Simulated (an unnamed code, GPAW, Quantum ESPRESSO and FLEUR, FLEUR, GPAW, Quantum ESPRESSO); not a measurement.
# NiO: one magnetic problem, 4 codes

Aim: run the same typed orders of NiO in the unnamed code, GPAW, Quantum ESPRESSO and FLEUR, with one cell, functional, mesh and smearing, and see how far moments and energies hang on the program.

Program: unnamed code, GPAW, Quantum ESPRESSO and FLEUR. Level of theory: PBE with U = 6 eV on Ni, collinear spins, no spin–orbit coupling, Fermi–Dirac smearing of 0.1 eV. Results are calculated unless marked as measured.

**1. Set-up**

The structure is cubic, space group Fm-3m (No. 225). The conventional cell has a = 4.172 Å, b = 4.172 Å, c = 4.172 Å, α = 90.00°, β = 90.00°, γ = 90.00°. Nearest to Ni lie 6 O at 2.09 Å. Nearest to O lie 6 Ni at 2.09 Å. Farther neighbours and most contacts between anions are not listed.

**2. Parallel start in the unnamed code**

Plane waves with its own PAW files (the default set), which freeze the core. Its search for a lower state at the end was switched off for all its runs here.

Contents of input.yaml:

```yaml
crystal:
  lattice:
    - [0.0, 2.0859016414, 2.0859016414]
    - [2.0859016414, 0.0, 2.0859016414]
    - [2.0859016414, 2.0859016414, 0.0]
  atoms:
    - { symbol: Ni, position: [0.0, 0.0, 0.0], spin: 2.0 }
    - { symbol: O, position: [0.5, 0.5, 0.5] }
magnetization:
  spin_polarized: true
kpoints:
  mp_grid: { grid: [12, 12, 12] }
hamiltonian:
  xc: pbe
  hubbard: { sites: [{ species: Ni, l: d, u_eff: 6.0 }] }
scf:
  occupations: { method: fermi_dirac, width: 0.1 }
  lower_state_search: "off"
checkpoint:
  write: ground.run
  compress: false
  write_wavefunctions: false
  write_every: 100000
```

Command:

```console
$ dft run input.yaml --threads 2 --pin off --max-ram 5120MiB --backend cpu --events-out ev --progress --plain --runs-dir out
```

Numbers of over 12 decimals in the logs are rounded to 6 here.

What it wrote:

```text
Ni: projections on atomic orbitals take those of the free atom [Ne] 3s2 3p6 3d8 4s2, of charge +0.00 (hamiltonian.pseudopotentials.projection_atoms); the dataset's partial waves leave at most 1.6e-6 of an orbital's norm unspanned inside its sphere
O: projections on atomic orbitals take those of the free atom [He] 2s2 2p4, of charge +0.00 (hamiltonian.pseudopotentials.projection_atoms); the dataset's partial waves leave at most 1.9e-8 of an orbital's norm unspanned inside its sphere
Engine: dft, x86_64-unknown-linux-gnu
Pseudopotentials: kind: paw
Pseudopotential: Ni, paw, valence charge 18, recommended cutoff 420 eV (normal), Ni.paw
Pseudopotential: O, paw, valence charge 6, recommended cutoff 420 eV (normal), O.paw
Functional definition: PBE
  parameter kappa = 0.804
  parameter beta = 0.066725
  exchange = pbe_x(kappa = kappa, mu = beta*pi^2/3)
  correlation = pbe_c(beta = beta)
Crystal: 2 atoms, lattice volume = 18.151 Å³
Basis set: ecut = 420 eV, 339 PW (Γ)
Bands: 17, of which v1, the nominal top of the filled ones, is band 12 counted from 1 (11 counted from 0)
Symmetry: 48 space group operations
Space group: Fm-3m (ITA 225), of the structure as read, at distance tolerance 2.6e-5 Å
Magnetic group: BNS 225.116 (UNI 1618), of the structure as read, at distance tolerance 2.6e-5 Å
k-points: 72 of 1728
Non-local potential: Ni, projectors of the file, l = 0: 3, l = 1: 2, l = 2: 3, l = 3: 1
Non-local potential: O, projectors of the file, l = 0: 2, l = 1: 2, l = 2: 1
PAW form: soft (Blöchl's): semilocal exchange-correlation on the pseudo side does not see the compensation charge
[...]
SCF iter  10: F=—  HF=-6404.698481 eV  |F-HF|=—  |Δ(HF+E_count)|=   2.50e-5  Δρ=1.16e-4 (↑2.19e-5 ↓1.16e-4)  dr2=8.24e-7  dr2_m=7.16e-7  M=2.000 μB ∫|m|=2.007 μB  β_m=0.94  ethr=2.34e-8  ⟨swp⟩=2.4  Hψ=3896  notcnv=0  defer=20
SCF iter  11: F=-6404.698484 eV  HF=-6404.698484 eV  |F-HF|=6.85e-9  |Δ(HF+E_count)|=   2.44e-6  Δρ=7.95e-6 (↑7.67e-6 ↓7.95e-6)  dr2=1.05e-8  dr2_m=7.81e-9  M=2.000 μB ∫|m|=2.006 μB  ethr=4.17e-10  ⟨swp⟩=1.9  Hψ=6942  notcnv=0
SCF 1 converged in 11 iterations: F = -6404.698484 eV  dr2 = 1.05e-8
[...]
SCF converged after 11 iterations
Magnetization: 2.0000 μB (13.0000 up, 11.0000 down)
Absolute magnetization: 2.0054 μB (∫|ρ↑−ρ↓|, with the PAW one-centre terms)
Spin contamination: 0.0015 ħ² per cell (⟨S²⟩ above its minimum at these occupations)
Per-site moments (μB) at R_I (Å): [(1.716518, 0.860434), (0.208742, 0.860434)]
Free energy (F): -6404.698484 eV
Harris-Foulkes:  -6404.698484 eV  (|F-HF|=6.85e-9)
Internal energy: -6404.698482 eV  (E = F + TS)
E sigma→0 (E₀):  -6404.698483 eV
Entropy (-TS):   -0.000001 eV (-0.001 meV/atom)
Fermi energy:    14.951334 eV
--- Per-component energies (eV) ---
  E_band       = -355.078762
  E_kinetic    = 450.500545
  E_local      = -3981.019004  (includes V_loc(G=0)·N_el)
  E_nonlocal   = 690.117807
  E_hartree    = 1635.226565
  E_xc         = -156.298673
  E_vxc        = -200.500370  (∫ρ·V_xc dr)
  E_hubbard    = 0.747975  (on-site DFT+U / exact-exchange correction)
  E_vhub       = -23.257275  (the Hubbard potential's part of the band-sum identity)
  E_paw        = -1789.177990  (= ΣΔE_a)
  E_vpaw       = -561.373802  (= ΣTr[D̂ρ^β])
  E_aug_tail   = 0.003203  (compensation charges beyond the density's cutoff)
  E_ewald      = -3254.798910
  E_smearing   = -0.000001  (= −TS)
  E_closure    = 0.000000  (closes the sum)
  Σ components = -6404.698484   (vs F -6404.698484, Δ=0.00e0)
Occupation matrices written to <dir>
```

The job ended after 1.5 s (2 threads of Intel Xeon 6975P-C (Granite Rapids), shared host; peak memory 0.34 GiB).

Site moment by atom:

| atom | site moment (μB) |
| --- | --- |
| Ni1 | 1.72 |
| O2 | 0.21 |

The run ends ferromagnetic, with a net moment of 2 μB a cell.

**3. Parallel start in GPAW**

Plane waves with the program's own PAW setups, which fix its choice of frozen core and projectors.

Contents of order1.py:

```python
import json
import numpy as np
from ase import Atoms
from ase.parallel import paropen, parprint
from gpaw import GPAW

atoms = Atoms(['Ni', 'O'],
    cell=[[0.0, 2.08590164, 2.08590164],
         [2.08590164, 0.0, 2.08590164],
         [2.08590164, 2.08590164, 0.0]],
    scaled_positions=[[0.0, 0.0, 0.0],
         [0.5, 0.5, 0.5]],
    pbc=True,
    magmoms=[2.0, 0.0])
atoms.calc = GPAW(mode={'name': 'pw', 'ecut': 700},
    xc='PBE',
    kpts={'size': (12, 12, 12), 'gamma': True},
    occupations={'name': 'fermi-dirac', 'width': 0.1},
    convergence={'density': 1e-05, 'energy': 1e-05},
    maxiter=200,
    setups={'Ni': ':d,6.0'},
    txt='order1.txt')
e = atoms.get_potential_energy(force_consistent=True)
res = {'free_energy': e, 'energy_sigma0': atoms.get_potential_energy(), 'fermi_energy': atoms.calc.get_fermi_level()}
res['moments'] = atoms.get_magnetic_moments().tolist()
res['total'] = atoms.get_magnetic_moment()
parprint('site moments (muB):', np.round(res['moments'], 3))
parprint(f"total moment: {res['total']:.3f} muB")
parprint(f'free energy: {e:.6f} eV')
atoms.calc.write('order1.gpw')
with paropen('results.json', 'w') as f:
    json.dump(res, f)
```

Command:

```console
$ OMP_NUM_THREADS=1 mpirun -n 2 gpaw python order1.py > order1.log
```

What it wrote:

```text
site moments (muB): [1.808 0.136]
total moment: 2.000 muB
free energy: -12.682695 eV

--- order1.txt ---
Input parameters:
  mode=PW(ecut=700),
  convergence={'density': 1e-05, 'energy': 1e-05},
  kpts=MonkhorstPack(size=(12, 12, 12), gamma=True),
  maxiter=200,
  occupations=Occupations(name='fermi-dirac', width=0.1),
  setups={'Ni': ':d,6.0'},
  xc=XC(name='PBE')

Diagonalizing LCAO Hamiltonian
Converting LCAO to pw mode

              O

       Ni

Atoms  # Å, Bohr magnetons
|   | symbol |        x |        y |        z |    initial magnetic moments |
|---|--------|----------|----------|----------|-----------------------------|
| 0 |     Ni | 0.000000 | 0.000000 | 0.000000 | ( 0.0000,  0.0000,  2.0000) |
| 1 |      O | 2.085902 | 2.085902 | 2.085902 | ( 0.0000,  0.0000,  0.0000) |

Number of symmetries: 48

BZ-sampling:
  Number of BZ points: 1728
  Number of IBZ points: 72

  Monkhorst-Pack size: [12, 12, 12]
  Monkhorst-Pack shift: [0.041667, 0.041667, 0.041667]

Plane wave coefficients: 778
Cutoff: 700.0 eV

Spin-components: 2 (collinear spins)
Bands:           16
Projectors:      11
Spin-degeneracy: 1
Datatype:        complex128

Parallelization:
  kpt:    2
  domain: 1
  band:   1

Density:
  Valence electrons: 22.0
  Components: 2
  Grid points: [18 18 18]
  Charge: 0.0  # |e|

Potential:
  Grid points: [18 18 18]

[... setups left out ...]
Reference energy: -43408.850748  # eV

convergence criteria:
- Maximum integral of absolute [dens]ity change: 1e-05 electrons / valence electron
- Maximum [total energy] change in last 3 cyles: 1e-05 eV / valence electron
[...]
|iter:  12|  -12.682695c| -8.08c| -5.35c|  +2.0000|

Converged in 12 steps
Energy contributions relative to reference atoms: (reference = -43408.850748)

Energy contributions:
  Kinetic:          37.940668
  Coulomb:         -31.669362
  Zero:              0.196527
  External:          0.000000
  Xc:              -19.150527
  Entropy:          -0.000000
  Spinorbit:         0.000000
  ----------------------------
  Free energy:     -12.682695
  Extrapolated:    -12.682695

dipole moment: (-8.401114, -8.401114, -8.401114)  # |e|*Ang

Total magnetic moment: (0.000000, 0.000000, 2.000000)

Local magnetic moments
|        x |        y |        z |
|----------|----------|----------|
| 0.000000 | 0.000000 | 1.807651 |  # Ni   0
| 0.000000 | 0.000000 | 0.135666 |  # O    1

Fermi level: 8.716
Eigenvalues  # (at kpt = [-0.000, -0.000, -0.000])
| band index |      eig [eV] | occ [0-1] |      eig [eV] | occ [0-1] |
|------------|---------------|-----------|---------------|-----------|
|          0 |       -56.879 |     1.000 |       -54.651 |     1.000 |
|        ... |               |           |               |           |
|          3 |       -11.894 |     1.000 |       -11.603 |     1.000 |
|          4 |         1.329 |     1.000 |         3.417 |     1.000 |
|          5 |         1.329 |     1.000 |         3.417 |     1.000 |
|          6 |         2.364 |     1.000 |         3.417 |     1.000 |
[...]
|         12 |         9.699 |     0.000 |        10.204 |     0.000 |
|         13 |        26.011 |     0.000 |        26.273 |     0.000 |
|         14 |        26.011 |     0.000 |        26.273 |     0.000 |
|         15 |        26.011 |     0.000 |        26.273 |     0.000 |

Gap: 2.358 eV
Transition (v -> c):
  (s=0, k=71, n=11, [0.50, 0.50, 0.50]) -> (s=0, k=0, n=12, [-0.00, -0.00, -0.00])
Direct/indirect transitions are different
Direct gap: 3.605 eV
Transition at: (s=0->1, k=13, n=11, [0.33, 0.17, 0.17])
```

Spin moment in the augmentation sphere by atom:

| atom | spin moment in the augmentation sphere (μB) |
| --- | --- |
| Ni1 | 1.81 |
| O2 | 0.14 |

The run ends ferromagnetic, with a net moment of 2 μB a cell, as in the unnamed code.

**4. Quantum ESPRESSO (plane waves, pseudopotentials)**

Plane waves with published pseudopotentials, named in the input.

Contents of pw.in:

```
&CONTROL
  calculation = 'scf'
  prefix = 'pwscf'
  outdir = './tmp'
  pseudo_dir = './pseudo'
  disk_io = 'nowf'
  tprnfor = .true.
  tstress = .true.
/
&SYSTEM
  ibrav = 0
  celldm(1) = 8
  nat = 2
  ntyp = 2
  ecutwfc = 40
  ecutrho = 280
  nbnd = 20
  occupations = 'smearing'
  smearing = 'fd'
  degauss = 0.00734986
  nspin = 2
  starting_magnetization(1) = 0.1111
  starting_magnetization(2) = 0
/
&ELECTRONS
  conv_thr = 4d-09
  electron_maxstep = 150
  mixing_beta = 0.3
/
ATOMIC_SPECIES
Ni     58.6934 ni_pbe_v1.4.uspp.F.UPF
O      15.9990 o_pbe_v1.2.uspp.F.UPF
CELL_PARAMETERS alat
   0.0000000000000    0.4927228531442    0.4927228531442
   0.4927228531442    0.0000000000000    0.4927228531442
   0.4927228531442    0.4927228531442    0.0000000000000
ATOMIC_POSITIONS crystal
Ni      0.0000000000    0.0000000000    0.0000000000
O       0.5000000000    0.5000000000    0.5000000000
K_POINTS automatic
12 12 12 0 0 0
HUBBARD {ortho-atomic}
U Ni-3d 6.0000
```

Command:

```console
$ OMP_NUM_THREADS=1 mpirun -n 2 pw.x -nk 2 -in pw.in > pw.out
```

What it wrote:

```text
Program PWSCF v.7.5 starts
     [... lines left out ...]
     number of atoms/cell      =            2
     [... lines left out ...]
     number of electrons       =        24.00
     number of Kohn-Sham states=           20
     kinetic-energy cutoff     =      40.0000  Ry
     charge density cutoff     =     280.0000  Ry
     scf convergence threshold =      4.0E-09
     [... lines left out ...]
     48 Sym. Ops., with inversion, found
     [... lines left out ...]
     number of k points=    72  Fermi-Dirac smearing, width (Ry)=  0.0073
     [... lines left out ...]
     iteration # 12     ecut=    40.00 Ry     beta= 0.30
     [... lines left out ...]
     Magnetic moment per site  (integrated on atomic sphere of radius R)
     atom   1 (R=0.203)  charge= 15.6076  magn=  1.7295
     atom   2 (R=0.203)  charge=  5.7392  magn=  0.2096
     [... lines left out ...]
     Tr[ns(  1)] (up, down, total) =   4.97593  3.22432  8.20025
     [... lines left out ...]
     the Fermi energy is    14.7813 ev
!    total energy              =    -375.41720605 Ry
     estimated scf accuracy    <          2.9E-09 Ry
     smearing contrib. (-TS)   =      -0.00000011 Ry
     [... lines left out ...]
     total magnetization       =     2.00 Bohr mag/cell
     absolute magnetization    =     2.01 Bohr mag/cell
     convergence has been achieved in  12 iterations
     [... lines left out ...]
     Total force =     0.000000     Total SCF correction =     0.000000
     [... lines left out ...]
          total   stress  (Ry/bohr**3)                   (kbar)     P=      113.39
     [... lines left out ...]
   JOB DONE.
```

Spin moment in the atom's sphere by atom:

| atom | spin moment in the atom's sphere (μB) |
| --- | --- |
| Ni1 | 1.73 |
| O2 | 0.21 |

The run ends ferromagnetic, with a net moment of 2 μB a cell, as in the unnamed code.

[end of part 1 of 2]

[Logs and program files are shortened in this print: banners, set-up blocks, solver, clock and traceback lines can be left out without a mark of their own.]

[Logs are printed without paths, hosts, clocks, repeated set-up lines and the standing remarks that a program may print on its own settings, such as how far it seeks lower states.]

[Hosts, paths, dates, database ids (printed as entryN), source tags and the programs' standing remarks are cut or masked in the printed files.]

[Where a cell is said to come from a database of computed structures, the database is the Materials Project.]
